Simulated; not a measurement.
## ZrTi2Cu: relaxing a made-up structure

The structure is tetragonal, space group P4/nmm (No. 129). Conventional cell: a = 4.187 Å, b = 4.187 Å, c = 7.623 Å, α = 90.00°, β = 90.00°, γ = 90.00°. Zr has 4 Cu at 2.74 Å and 8 Ti at 2.93 to 2.96 Å nearest. Nearest to Cu lie 4 Zr at 2.74 Å and 4 Ti at 2.78 Å and 4 Cu at 2.96 Å. Nearest to Ti lie 8 Ti at 2.89 to 2.96 Å and 4 Zr at 2.93 Å. Ti has 4 Cu at 2.78 Å and 4 Ti at 2.89 Å and 4 Zr at 2.96 Å nearest. Farther neighbours are not listed.

```
Zr Cu Ti
1.0
     4.18724    0.00000    0.00000
     0.00000    4.18724    0.00000
     0.00000    0.00000    7.62343
Zr Cu Ti
2 2 4
Direct
  0.00000 0.50000 0.76860
  0.50000 0.00000 0.23140
  0.50000 0.50000 0.00000
  0.00000 0.00000 0.00000
  0.00000 0.00000 0.50000
  0.50000 0.50000 0.50000
  0.50000 0.00000 0.76085
  0.00000 0.50000 0.23915
```

```yaml
method: DFT, PBEsol, plane-wave PAW, files of the set soft_1, scalar-relativistic, ferromagnetic start, cell and ions relaxed at zero pressure; PAW set soft_1
program: unnamed code
settings: cutoff 420 eV, 7×7×3 k-mesh, Fermi-Dirac occupations, smearing width 0.05 eV, collinear spin, PAW set soft 1, starting moments 0 0 0.6 0.6 1 1 1 1 μB
cost: 1 run, 2 min in all on 4 threads of Arm Neoverse V1, shared host (the runs of this entry)
notes: The program’s warnings: seeded moment not kept.
space_group_relaxed: P4/nmm
conventional_cell: a = 4.187, b = 4.187, c = 7.623 Å; α = 90.0°, β = 90.0°, γ = 90.0°
volume_per_atom: 16.71 Å³ (guess 16.75)
total_moment: 0.00 μB in the cell of 8 atoms
```

ZrTi2Cu relaxes to P4/nmm with a = 4.187, b = 4.187 and c = 7.623 Å. The guessed volume was near the relaxed one.

[Logs are printed without paths, hosts, clocks, repeated set-up lines and the standing remarks that a program may print on its own settings, such as how far it seeks lower states.]

[Hosts, paths, dates, database ids (printed as entryN), source tags and the programs' standing remarks are cut or masked in the printed files.]
